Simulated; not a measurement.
# Simulated STM of Al(100)-(3x1)-Cu, hollow site, part 2 of 3

What would an STM show on Al(100)-(3x1)-Cu, hollow site at several biases?

Plane-wave DFT, r2SCAN, built-in PAW (the session's first sound run).

So far, work function, upper face (eV): step 2 (relaxation) 4.32.

## (3) Images and spectra

This step: plane-wave DFT, r2SCAN, built-in PAW; Tersoff-Hamann images.

In the Tersoff-Hamann model the current follows the density of the states between the Fermi level and the bias, at the tip's place. That density is a faint tail, so the mesh is dense, empty bands are added and converged tightly, and narrow windows give the spectrum.

File input.yaml:

```yaml
crystal:
  lattice:
    - [8.5913473914, 0.0, 0.0]
    - [0.0, 2.8637824638, 0.0]
    - [0.0, 0.0, 24.6738467719]
  atoms:
    - { symbol: Al, position: [0.1666666667, 0.5, 0.3444943173] }
    - { symbol: Al, position: [0.5000000017, 0.5, 0.3444943173] }
    - { symbol: Al, position: [0.8333333317, 0.5, 0.3444943173] }
    - { symbol: Al, position: [1.7e-09, 0.0, 0.4265650224] }
    - { symbol: Al, position: [0.3333333317, 0.0, 0.4265650224] }
    - { symbol: Al, position: [0.6666666667, 0.0, 0.4265650224] }
    - { symbol: Al, position: [0.1666666667, 0.5, 0.512075463] }
    - { symbol: Al, position: [0.5012852532, 0.5, 0.5067924835] }
    - { symbol: Al, position: [0.8320480801, 0.5, 0.5067924835] }
    - { symbol: Al, position: [-0.0243952372, 0.0, 0.5916052861] }
    - { symbol: Al, position: [0.3577285705, 0.0, 0.5916052861] }
    - { symbol: Al, position: [0.6666666667, 0.0, 0.5879487207] }
    - { symbol: Cu, position: [0.1666666667, 0.5, 0.6343664907] }
kpoints:
  mp_grid: { grid: [8, 20, 1] }
hamiltonian:
  xc: r2scan
scf:
  occupations: { method: fermi_dirac, width: 0.05 }
  convergence: { dr2_threshold: 1.0e-09 }
  n_extra_bands: 26
efield:
  axis: 3
  dipole_correction: true
  ramp_position: 0.97
  ramp_width: 0.06
output:
  band_densities:
    - { e_range: [-0.2, 0] }
    - { e_range: [-0.7, 0] }
    - { e_range: [-1.5, 0] }
    - { e_range: [0, 0.2] }
    - { e_range: [0, 0.7] }
    - { e_range: [0, 1.5] }
    - { e_range: [-2.0, -1.8] }
    - { e_range: [-1.8, -1.6] }
    - { e_range: [-1.6, -1.4] }
    - { e_range: [-1.4, -1.2] }
    - { e_range: [-1.2, -1.0] }
    - { e_range: [-1.0, -0.8] }
    - { e_range: [-0.8, -0.6] }
    - { e_range: [-0.6, -0.4] }
    - { e_range: [-0.4, -0.2] }
    - { e_range: [0.2, 0.4] }
    - { e_range: [0.4, 0.6] }
    - { e_range: [0.6, 0.8] }
    - { e_range: [0.8, 1.0] }
    - { e_range: [1.0, 1.2] }
    - { e_range: [1.2, 1.4] }
    - { e_range: [1.4, 1.6] }
    - { e_range: [1.6, 1.8] }
    - { e_range: [1.8, 2.0] }
  band_residual_tolerance: 0.0001
  dos: { projected: true, e_range: [-5, 4] }
  write_potential: true
  write_density: true
  volumetric_format: npy
```

On the command line:

```bash
dft run input.yaml --threads 4 --pin off --max-ram 6144MiB --backend cpu --events-out ev --progress --plain --runs-dir out
```

Numbers of over 12 decimals in the logs are rounded to 6 here.

What it wrote:

```text
[...]
Crystal: 13 atoms, lattice volume = 607.069 Å³
Basis set: ecut = 500 eV, 15389 PW (Γ), exchange–correlation on 256×96×720 points (64 copies of the dense FFT grid, shifted against one another)
Bands: 54, of which v1, the nominal top of the filled ones, is band 28 counted from 1 (27 counted from 0)
Symmetry: 4 space group operations
[...]
k-points: 55 of 160
[...]
SCF iter   1: F=—  HF=-13112.669745 eV  |F-HF|=—  |Δ(HF+E_count)|=         —  Δρ=6.81e-3  dr2=5.98e-1  dr2_τ=4.61e-2  ethr=1.77e-3  p=-0.056 e·Å  D=-1.67e-2 V/Å  ΔV_dip=0.41 eV  dr2_dipole=1.76e-1  V_vac-E_F(+/−)=4.49/4.08 eV  ⟨swp⟩=7.8  Hψ=15974  notcnv=0  defer=601
[...]
SCF iter  14: F=-13112.704019 eV  HF=-13112.704019 eV  |F-HF|=7.11e-10  |Δ(HF+E_count)|=  1.35e-10  Δρ=1.74e-7  dr2=5.37e-10  dr2_τ=5.15e-13  ethr=1.00e-12  p=0.012 e·Å  D=3.44e-3 V/Å  ΔV_dip=-0.08 eV  dr2_dipole=1.84e-10  V_vac-E_F(+/−)=4.29/4.38 eV  ⟨swp⟩=13.8  Hψ=10041  notcnv=0
SCF 1 converged in 14 iterations: F = -13112.704019 eV  dr2 = 5.37e-10
[...]
SCF converged after 14 iterations
an eigenvalue changed by more than its tolerance at an iteration that met the thresholds in force, so the SCF went on 2 times, its first undamped step at iteration 12: the last check found none over its tolerance
Free energy (F): -13112.704019 eV
[...]
Internal energy: -13112.663659 eV  (E = F + TS)
E sigma→0 (E₀):  -13112.683839 eV
Entropy (-TS):   -0.040361 eV (-3.105 meV/atom)
Fermi energy:    0.135383 eV
Dipole field:    D = 0.003426 V/Å  (p = 0.011494 e·Å, saw-weighted, corrected)
Work function:   Φ+ = 4.2906 eV   Φ− = 4.3751 eV
[...]
--- Band table (eV; the first three rows and the last of 55) ---
  k-point 0: bands = [... 24 lower, -1.6383, -1.3450, -0.3732, -0.3559, 0.4906, 0.8002, 1.1556, 2.8625, ... 22 higher]
  k-point 1: bands = [... 24 lower, -1.5939, -1.3035, -0.3296, -0.3088, 0.5334, 0.8433, 1.2015, 2.9043, ... 22 higher]
  k-point 2: bands = [... 24 lower, -1.4631, -1.1795, -0.1990, -0.1686, 0.6606, 0.9710, 1.3325, 3.0073, ... 22 higher]
  k-point 54: bands = [... 24 lower, -1.1810, -1.0814, -1.0079, -0.0776, 0.0092, 0.4565, 0.4716, 0.5080, ... 22 higher]
--- Band densities, each state counted as filled ---
  window                                       electrons  max residual (eV)  cut levels
  e_range: [-0.2, 0]                            0.775000             1.1e-6           0
  e_range: [-0.7, 0]                            3.275000             1.1e-6           0
  e_range: [-1.5, 0]                            7.512500             1.2e-6           0
  e_range: [0, 0.2]                             1.075000             3.1e-6           0
  e_range: [0, 0.7]                             4.137500             4.2e-5           0
  e_range: [0, 1.5]                             8.437500             4.2e-5           0
  e_range: [-2, -1.8]                           1.425000             1.2e-6           0
  e_range: [-1.8, -1.6]                         0.937500             1.3e-6           0
  e_range: [-1.6, -1.4]                         1.000000             1.1e-6           0
  e_range: [-1.4, -1.2]                         0.962500             1.2e-6           0
  e_range: [-1.2, -1]                           1.000000             7.9e-7           0
  e_range: [-1, -0.8]                           1.150000             9.0e-7           0
  e_range: [-0.8, -0.6]                         1.175000             8.5e-7           0
  e_range: [-0.6, -0.4]                         0.987500             1.1e-6           0
  e_range: [-0.4, -0.2]                         0.987500             8.4e-7           0
  e_range: [0.2, 0.4]                           1.150000             2.3e-6           0
  e_range: [0.4, 0.6]                           1.262500             4.2e-5           0
  e_range: [0.6, 0.8]                           1.237500             2.1e-5           0
  e_range: [0.8, 1]                             0.887500             7.2e-6           0
  e_range: [1, 1.2]                             1.237500             7.0e-6           0
  e_range: [1.2, 1.4]                           1.162500             2.0e-5           0
  e_range: [1.4, 1.6]                           0.987500             1.1e-5           0
  e_range: [1.6, 1.8]                           1.037500             1.0e-5           0
  e_range: [1.8, 2]                             1.325000             1.3e-5           0
```

Elapsed: 5.5 min, on 4 threads of Arm Neoverse N1, shared host; peak memory 3.7 GiB; 22 min of CPU time.

Reading the cycles: dr2 is the Hartree energy of the density residual (eV), the measure of convergence; HF is the Harris–Foulkes estimate of the energy, which meets the free energy F at convergence.

This step gave:

| Item | Value |
| --- | --- |
| energy at zero smearing | -13112.6838 eV |
| work function, upper face | 4.291 eV |
| work function, lower face | 4.375 eV |
| dipole along the normal | 0.01149 e·Å |
| decay constant at -0.2 V | 1.239 Å⁻¹ |
| decay constant at -0.7 V | 1.266 Å⁻¹ |
| decay constant at -1.5 V | 1.297 Å⁻¹ |
| decay constant at +0.2 V | 1.202 Å⁻¹ |
| decay constant at +0.7 V | 1.165 Å⁻¹ |
| decay constant at +1.5 V | 0.9679 Å⁻¹ |
| step between the vacuum levels | -0.08454 eV |

Tip height over the top atom over a1 and a2. Constant current at the density 4.650e-06 e/Å^3, sample bias +0.7 V.

Ten even steps from '0' (3.21 Å) to '9' (4.37 Å):
```
8999999865321000112467
8999999865321000112467
8999999865321000012467
8999999865321000012467
8999999865321000012467
8999999875310000012467
8999999875310000012467
8999999875310000012467
8999999875310000012467
8999999875310000012467
8999999875310000012467
8999999875310000012467
8999999875310000012467
8999999875310000012467
8999999875310000012467
8999999875310000012467
8999999875310000012467
8999999875310000012467
8999999865321000012467
8999999865321000012467
8999999865321000012467
8999999865321000112467
8999999865321000112467
8999999865321000112467
```
Columns: a1 from 0 to 0.984; rows upwards: a2 from 0 to 0.958.

Tip height over the top atom over a1 and a2. Constant current at the density 1.073e-03 e/Å^3, sample bias +1.5 V.

Ten even steps from '0' (1.59 Å) to '9' (3.00 Å):
```
7899998753211111111356
7899998753211111111356
7899998753211111111356
7899998753211111111356
7899998753210111001356
7899998753100011001256
7899998753100000001256
7899998753100000001256
7899998753100000000256
7899998763100000000256
7899998763100000000256
7899998763100000000257
7899998763100000000256
7899998763100000000256
7899998753100000000256
7899998753100000001256
7899998753100000001256
7899998753100011001256
7899998753210111001356
7899998753211111111356
7899998753211111111356
7899998753211111111356
7899998753211111111356
7899998753211111111356
```
Columns: a1 from 0 to 0.984; rows upwards: a2 from 0 to 0.958.

Tip height over the top atom over a1 and a2. Constant current at the density 3.255e-05 e/Å^3, sample bias -0.2 V.

Ten even steps from '_' (1.97 Å) to '@' (2.92 Å):
```
++##%%@@@@%%##**==--::....______......::--++
++##%%@@@@%%##**==--::....______......::--++
**##%%@@@@%%##**==--::....______......::--++
**##%%@@@@%%##**==--::....________....::==++
**##%%@@@@%%##**==--::..__________....::==++
**##%%@@@@@@##**==--::..__________....::==++
**##@@@@@@@@%%**==--::..__________....::==++
**%%@@@@@@@@%%**==--::..____________..::==++
**%%@@@@@@@@%%**==--....____________..::==++
**%%@@@@@@@@%%**++--....____________..::==**
**%%@@@@@@@@%%**++--....____________..::==**
**%%@@@@@@@@%%**++--....____________..::==**
**%%@@@@@@@@%%**++--....____________..::==**
**%%@@@@@@@@%%**++--....____________..::==**
**%%@@@@@@@@%%**==--....____________..::==++
**%%@@@@@@@@%%**==--::..____________..::==++
**##@@@@@@@@%%**==--::..__________....::==++
**##%%@@@@@@##**==--::..__________....::==++
**##%%@@@@%%##**==--::..__________....::==++
**##%%@@@@%%##**==--::....________....::==++
**##%%@@@@%%##**==--::....______......::--++
++##%%@@@@%%##**==--::....______......::--++
++##%%@@@@%%##**==--::....______......::--++
++##%%%%@@%%##**==--::....______......::--++
```
Columns: a1 from 0 to 0.984; rows upwards: a2 from 0 to 0.958.

Tip height over the top atom over a1 and a2. Constant current at the density 2.545e-06 e/Å^3, sample bias -0.7 V.

Values in Å, 12 rows by 16 columns, each cell a mean:
```
4.14 4.26 4.32 4.32 4.25 4.11 3.92 3.72 3.54 3.48 3.47 3.47 3.51 3.63 3.84 4.03
4.14 4.26 4.32 4.32 4.26 4.11 3.92 3.72 3.54 3.48 3.47 3.47 3.50 3.63 3.84 4.03
4.15 4.26 4.33 4.32 4.26 4.12 3.92 3.72 3.53 3.47 3.46 3.46 3.50 3.63 3.84 4.03
4.15 4.27 4.33 4.32 4.26 4.12 3.93 3.72 3.53 3.47 3.45 3.46 3.49 3.63 3.84 4.04
4.15 4.27 4.33 4.33 4.26 4.12 3.93 3.72 3.52 3.46 3.45 3.45 3.49 3.63 3.84 4.04
4.15 4.27 4.33 4.33 4.26 4.12 3.93 3.72 3.52 3.46 3.44 3.45 3.49 3.63 3.84 4.04
4.15 4.27 4.33 4.33 4.26 4.12 3.93 3.72 3.52 3.46 3.44 3.45 3.49 3.63 3.84 4.04
4.15 4.27 4.33 4.32 4.26 4.12 3.93 3.72 3.53 3.46 3.45 3.45 3.49 3.63 3.84 4.04
4.15 4.26 4.33 4.32 4.26 4.12 3.92 3.72 3.53 3.47 3.46 3.46 3.49 3.63 3.84 4.04
4.15 4.26 4.32 4.32 4.26 4.11 3.92 3.72 3.53 3.48 3.46 3.47 3.50 3.63 3.84 4.03
4.14 4.26 4.32 4.32 4.25 4.11 3.92 3.72 3.54 3.48 3.47 3.47 3.50 3.63 3.84 4.03
4.14 4.26 4.32 4.32 4.25 4.11 3.92 3.72 3.54 3.48 3.47 3.48 3.51 3.63 3.84 4.03
```
Columns: a1 from 0 to 0.984; rows upwards: a2 from 0 to 0.958.

Density over a1 and a2. Constant height 4 Å over the top atom, sample bias +0.7 V.

Values in units of 1e-5 e/Å³, 12 rows by 16 columns, each cell a mean:
```
0.7 0.9 1.1 1.1 0.9 0.7 0.4 0.2 0.1 0.1 0.1 0.1 0.1 0.2 0.3 0.5
0.7 0.9 1.1 1.1 0.9 0.7 0.4 0.2 0.1 0.1 0.1 0.1 0.1 0.2 0.3 0.5
0.7 0.9 1.1 1.1 0.9 0.7 0.4 0.2 0.1 0.1 0.1 0.1 0.1 0.2 0.3 0.5
0.7 0.9 1.1 1.1 0.9 0.7 0.4 0.2 0.1 0.1 0.1 0.1 0.1 0.2 0.3 0.5
0.7 0.9 1.1 1.1 0.9 0.7 0.4 0.2 0.1 0.1 0.1 0.1 0.1 0.2 0.3 0.5
0.7 0.9 1.1 1.1 0.9 0.7 0.4 0.2 0.1 0.1 0.1 0.1 0.1 0.2 0.3 0.5
0.7 0.9 1.1 1.1 0.9 0.7 0.4 0.2 0.1 0.1 0.1 0.1 0.1 0.2 0.3 0.5
0.7 0.9 1.1 1.1 0.9 0.7 0.4 0.2 0.1 0.1 0.1 0.1 0.1 0.2 0.3 0.5
0.7 0.9 1.1 1.1 0.9 0.7 0.4 0.2 0.1 0.1 0.1 0.1 0.1 0.2 0.3 0.5
0.7 0.9 1.1 1.1 0.9 0.7 0.4 0.2 0.1 0.1 0.1 0.1 0.1 0.2 0.3 0.5
0.7 0.9 1.1 1.1 0.9 0.7 0.4 0.2 0.1 0.1 0.1 0.1 0.1 0.2 0.3 0.5
0.7 0.9 1.1 1.1 0.9 0.7 0.4 0.2 0.1 0.1 0.1 0.1 0.1 0.2 0.3 0.5
```
Columns: a1 from 0 to 0.984; rows upwards: a2 from 0 to 0.958.

Local density of states 4 A over the top atom against energy, zero at the Fermi level; values in e/(Å³ eV):

| energy (eV) | mean over the cell | over Cu (atom 13) | over Al (atom 10) |
| --- | --- | --- | --- |
| -1.90 | 6.1e-6 | 1.3e-5 | 8.2e-6 |
| -1.70 | 3.3e-6 | 6.7e-6 | 4.3e-6 |
| -1.50 | 3.6e-6 | 7.9e-6 | 4.8e-6 |
| -1.30 | 4.2e-6 | 1.0e-5 | 5.4e-6 |
| -1.10 | 4.8e-6 | 1.1e-5 | 6.1e-6 |
| -0.90 | 3.3e-6 | 7.8e-6 | 4.4e-6 |
| -0.70 | 2.3e-6 | 5.0e-6 | 3.0e-6 |
| -0.50 | 4.4e-6 | 1.1e-5 | 5.8e-6 |
| -0.30 | 3.2e-6 | 7.7e-6 | 4.4e-6 |
| -0.10 | 4.1e-6 | 1.0e-5 | 5.2e-6 |
| 0.10 | 7.1e-6 | 1.9e-5 | 9.7e-6 |
| 0.30 | 5.3e-6 | 1.2e-5 | 7.5e-6 |
| 0.50 | 5.5e-6 | 1.3e-5 | 7.7e-6 |
| 0.70 | 1.1e-5 | 2.7e-5 | 1.5e-5 |
| 0.90 | 4.7e-5 | 1.2e-4 | 6.7e-5 |
| 1.10 | 1.6e-4 | 3.4e-4 | 2.1e-4 |
| 1.30 | 6.8e-5 | 1.5e-4 | 8.9e-5 |
| 1.50 | 2.8e-5 | 7.0e-5 | 3.8e-5 |
| 1.70 | 4.9e-5 | 9.6e-5 | 6.2e-5 |
| 1.90 | 5.3e-5 | 1.0e-4 | 6.5e-5 |

States from -0.7 to 0 eV. The planar mean of the window's density by height over the top atom:

| height over the top atom (Å) | planar mean of the window's density (e/Å³) |
| --- | --- |
| 1.50 | 0.00118 |
| 1.75 | 6.7e-4 |
| 2.00 | 3.7e-4 |
| 2.25 | 2.1e-4 |
| 2.50 | 1.1e-4 |
| 2.75 | 6.0e-5 |
| 3.00 | 3.2e-5 |
| 3.25 | 1.7e-5 |
| 3.50 | 9.1e-6 |
| 3.75 | 4.8e-6 |
| 4.00 | 2.5e-6 |
| 4.25 | 1.4e-6 |
| 4.50 | 7.2e-7 |
| 4.75 | 3.8e-7 |
| 5.00 | 2.0e-7 |
| 5.25 | 1.1e-7 |
| 5.50 | 5.8e-8 |
| 5.75 | 3.1e-8 |
| 6.00 | 1.7e-8 |
| 6.25 | 9.2e-9 |
| 6.50 | 5.0e-9 |
| 6.75 | 2.7e-9 |
| 7.00 | 1.5e-9 |
| 7.25 | 8.1e-10 |

Projected DOS per atom over height of the atomic layer and energy from the Fermi level. Layers: Al3 Al3 Al3 Al3 Cu from below.

Values in states/eV, 22 rows by 5 columns, each cell a mean:
```
0.5 0.5 0.5 0.5 0.2
0.5 0.5 0.4 0.4 0.2
0.5 0.5 0.4 0.5 0.2
0.4 0.4 0.4 0.4 0.1
0.4 0.4 0.4 0.4 0.2
0.4 0.4 0.4 0.4 0.2
0.4 0.3 0.4 0.4 0.2
0.5 0.3 0.4 0.4 0.2
0.5 0.4 0.4 0.5 0.2
0.5 0.3 0.4 0.4 0.2
0.5 0.3 0.3 0.4 0.2
0.5 0.4 0.4 0.4 0.2
0.5 0.3 0.3 0.4 0.3
0.5 0.3 0.3 0.5 0.4
0.5 0.3 0.3 0.5 0.7
0.4 0.3 0.3 0.4 0.8
0.4 0.3 0.3 0.3 1.6
0.4 0.4 0.4 0.3 7.0
0.3 0.3 0.3 0.3 6.5
0.3 0.3 0.3 0.4 3.9
0.3 0.3 0.3 0.4 1.7
0.3 0.3 0.3 0.4 0.8
```
Columns: height of the atomic layer (Å) from 8.5 to 15.7 (not evenly spaced); rows upwards: energy from the Fermi level (eV) from -4.97 to 3.92.

Band density in the ca plane at fractional y = 0.500, with atoms of Al and Cu within 0.2 Å of it.

Ten steps, logarithmic in the rise over the least value, from '0' (0.00 × 1e-2 Å⁻³) to '9' (3.72 × 1e-2 Å⁻³), each cell a mean:
```
34555555554455555544444433210000000000000000
45554455555555555554444432210000000000000000
45542356555565434554444432110000000000000000
56532256555565333554344332100000000000000000
56642355555555433443334332100000000000000000
45654445544555444444344332100000000000000000
45655444444444444444444432100000000000000000
45555434443444334444444432100000000000000000
45665444444444444444444432100000000000000000
45654445554555434443344332100000000000000000
56642355555565333443334332100000000000000000
56532256555565333554344332100000000000000000
45543456555566444554444432110000000000000000
45554555555555555554444432210000000000000000
34555555554455555544444433210000000000000000
34555555544455554444444443321000000000000000
45555555544455555544444444321100000000000000
45654456554456544554434665432100000000000000
56642356554455433454446996542100000000000000
46643356554455433454436996532100000000000000
45654556554456544554434664432100000000000000
45555555544455555444444444321000000000000000
34555555544455554444444443221000000000000000
```
Columns run along c (16.0 Å, from fractional 0.29 to 0.94 of the cell), rows up along a (8.6 Å). Atoms in or near the plane, at fractional coordinates: Al at (0.34, 0.17), Al at (0.34, 0.50), Al at (0.34, 0.83), Al at (0.51, 0.17), Al at (0.51, 0.50), Al at (0.51, 0.83), Cu at (0.63, 0.17).

Band density in the ca plane at fractional y = 0.500, with atoms of Al and Cu within 0.2 Å of it.

Ten steps, logarithmic in the rise over the least value, from '0' (0.00 Å⁻³) to '9' (0.17 Å⁻³), each cell a mean:
```
34555555544455554444444443210000000000000000
34554455544455544544444432110000000000000000
45543355444455433444444332100000000000000000
45532245444454323443333322100000000000000000
45543345444455323443344322100000000000000000
45555454444455444544444432100000000000000000
34555544444444445555554432100000000000000000
34555544444444444555555432100000000000000000
34555544444444445554454432100000000000000000
45554455444455444544444332100000000000000000
45532345444455323443344322100000000000000000
45532245444455323443333322100000000000000000
45543455444455434444444332100000000000000000
34555555544455555544444432110000000000000000
34555545444455554444444443210000000000000000
34455444444455544444444443321000000000000000
34555444444455554444444444321000000000000000
35543455444455433444334665431000000000000000
45532245444455322343336996432100000000000000
45532345444455422443336996432100000000000000
35544455444455544444334665431000000000000000
34555444444455554444444444321000000000000000
34455444444455544444444443211000000000000000
```
Columns run along c (16.0 Å, from fractional 0.29 to 0.94 of the cell), rows up along a (8.6 Å). Atoms in or near the plane, at fractional coordinates: Al at (0.34, 0.17), Al at (0.34, 0.50), Al at (0.34, 0.83), Al at (0.51, 0.17), Al at (0.51, 0.50), Al at (0.51, 0.83), Cu at (0.63, 0.17).

Band density in the ca plane at fractional y = 0.500, with atoms of Al and Cu within 0.2 Å of it.

Ten steps, logarithmic in the rise over the least value, from '0' (0.00 Å⁻³) to '9' (0.55 Å⁻³), each cell a mean:
```
23444444444444444444444332110000000000000000
34444444433344444443333322100000000000000000
34432344333344323443333321100000000000000000
34422234333344222333333221000000000000000000
34432244333344323433333321000000000000000000
34544444433444434443333321100000000000000000
34454444444444444444444321100000000000000000
23444444444444444444444332100000000000000000
34454444444444444444444321100000000000000000
34543344433444334443333321100000000000000000
34432244333344222333333221000000000000000000
34422234333344222333333221000000000000000000
34433344433344333443333321100000000000000000
34444444433444444444443332100000000000000000
23444444444444444444444332110000000000000000
23444444444444444444444433210000000000000000
23444444443344444443333344321000000000000000
34443344333344333443224665421000000000000000
34422234333344322343236996431000000000000000
34432234333344322343236996431000000000000000
34443344333344433443323565421000000000000000
23444444443444444443333344321000000000000000
23444444444444444444444433210000000000000000
```
Columns run along c (16.0 Å, from fractional 0.29 to 0.94 of the cell), rows up along a (8.6 Å). Atoms in or near the plane, at fractional coordinates: Al at (0.34, 0.17), Al at (0.34, 0.50), Al at (0.34, 0.83), Al at (0.51, 0.17), Al at (0.51, 0.50), Al at (0.51, 0.83), Cu at (0.63, 0.17).

By hand: a state at energy E under a flat barrier decays with κ = 0.512 √(barrier in eV) Å⁻¹. For the window at +0.2 V the mean barrier is 4.29 − (+0.10) = 4.19 eV, so κ = 1.05 Å⁻¹ for states at the zone centre; the fit gives 1.20 Å⁻¹. It is larger, as for states with momentum along the surface, which decay faster.

Over the biases and setpoints the corrugation runs from 0.82 to 1.4 Å.

(Part 2 of 3 ends here.)

[Logs are printed without paths, hosts, clocks, repeated set-up lines and the standing remarks that a program may print on its own settings, such as how far it seeks lower states.]

[Hosts, paths, dates, database ids (printed as entryN), source tags and the programs' standing remarks are cut or masked in the printed files.]
